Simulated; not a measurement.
# Anchor groups on (CH2)3 between Au (111), adatom

How much does the anchor group change the conductance?

Set-up. Plane waves with PAW datasets, PBE, no spin-orbit coupling. The bridge and the tips are relaxed, the rest of the electrodes held; T(E) comes from matching to semi-infinite leads, and G is the program's own average at 300 K. Faces are 3×3 cells of 47 to 74 metal atoms in all. The error column is the largest term of the program's estimate.

Results:

| ends | G (G₀) | error term of G (%) |
| --- | --- | --- |
| isocyanide ends | 7.9e-4 | 51 |
| nitrile ends | 0.0014 | 112 |
| amine ends | 0.007 | 63 |
| methyl sulfide ends | 0.0084 | 48 |
| direct metal-carbon ends | 0.48 | 17 |

What this shows: The conductance runs from 7.9e-4 G₀ (isocyanide ends) to 0.48 G₀ (direct metal-carbon ends), 2.8 decades.

**Limits.** One built geometry a row, whose anchor torsions and contact lengths can move G severalfold; rows with an error term over 50 % are rough, and junctions over 400 %, saturated chains with a gauche kink, phenylene ethynylenes twisted by over 30°, acetylide ends, chain electrodes and runs without the program's own G are left out. Semilocal functionals put frontier levels too near the Fermi level, so values are too high as a rule, most of all where a resonance reaches the Fermi level. No row is spin-polarised. Runs on some systems are kept out of this data set and are not in the table, so it may lack members of the series.

Wall times in the study that this comes from, which may hold more runs than are used here (SCF, transmission and DOS, PBE, k-mesh 4×4×1, cutoff 420 eV), all on 1 × NVIDIA GB200 (shared by up to 2 runs) with 16 threads of Arm Neoverse V2, shared host:

| formula | atoms | wall time |
| --- | --- | --- |
| H6Au74C5N2 | 87 | 5.5 min |
| H6Au47C5N2 | 60 | 3.5 min |
| H10Au74C3N2 | 89 | 4.1 min |
| H12Au74C5S2 | 93 | 3.1 min |
| H6Au74C3 | 83 | 2.6 min |
